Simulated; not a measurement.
Records of electronic-structure calculations.

```
Simulated STM of Pt(110)-(1x2) missing row
1.0
     7.84000    0.00000    0.00000
     0.00000    2.77186    0.00000
     0.00000    0.00000   22.54372
Pt
9
Direct
  0.00000 0.00000 0.37705
  0.50000 0.00000 0.37705
  0.25000 0.50000 0.43852
  0.75000 0.50000 0.43852
  0.00000 0.00000 0.49754
  0.50000 0.00000 0.50662
  0.25701 0.50000 0.56540
  0.74299 0.50000 0.56540
  0.00000 0.00000 0.61604
# method: plane-wave DFT, PBE-D3(BJ), built-in PAW; Tersoff-Hamann images (and 1 further level or step)
# program: unnamed code
# settings of one run: cutoff 420 eV, 8×22×1 k-mesh, Fermi-Dirac occupations, smearing width 0.05 eV, surface Pt(110)-(1x2) missing row, biases (-0.1, -0.5, -1, 0.1, 0.5, 1) V, heights (3, 5) Å
# cost: 4 runs, 2.6 min in all on 4 threads of Intel Xeon Platinum 8488C (Sapphire Rapids), shared host (the runs of this entry)
# notes: The program’s warnings: xc potential rough in thin density. Windows of 0.1 eV or less hold few states of the mesh, so their images are sensitive to sampling. The in-plane cell was held at the value typed in, not relaxed. Spin-orbit coupling is left out, which matters for the bands of elements this heavy.
# work function: 5.33 eV
# filled states, sample bias -0.1 V, setpoint the mean density at 5 Å: corrugation 1.6 Å, highest over Pt
# filled states, sample bias -0.5 V, setpoint the mean density at 3 Å: corrugation 1.7 Å, highest over Pt
# filled states, sample bias -0.5 V, setpoint the mean density at 5 Å: corrugation 1.4 Å, highest over Pt
# filled states, sample bias -1 V, setpoint the mean density at 3 Å: corrugation 1.5 Å, highest over Pt
# filled states, sample bias -1 V, setpoint the mean density at 5 Å: corrugation 1.1 Å, highest over Pt
# empty states, sample bias +0.1 V, setpoint the mean density at 5 Å: corrugation 1.6 Å, highest over Pt
# empty states, sample bias +0.5 V, setpoint the mean density at 3 Å: corrugation 1.9 Å, highest over Pt
# empty states, sample bias +0.5 V, setpoint the mean density at 5 Å: corrugation 1.1 Å, highest over Pt
# empty states, sample bias +1 V, setpoint the mean density at 3 Å: corrugation 1.6 Å, highest over Pt
# empty states, sample bias +1 V, setpoint the mean density at 5 Å: corrugation 0.98 Å, highest over Pt
```

[Logs are printed without paths, hosts, clocks, repeated set-up lines and the standing remarks that a program may print on its own settings, such as how far it seeks lower states.]

[Hosts, paths, dates, database ids (printed as entryN), source tags and the programs' standing remarks are cut or masked in the printed files.]
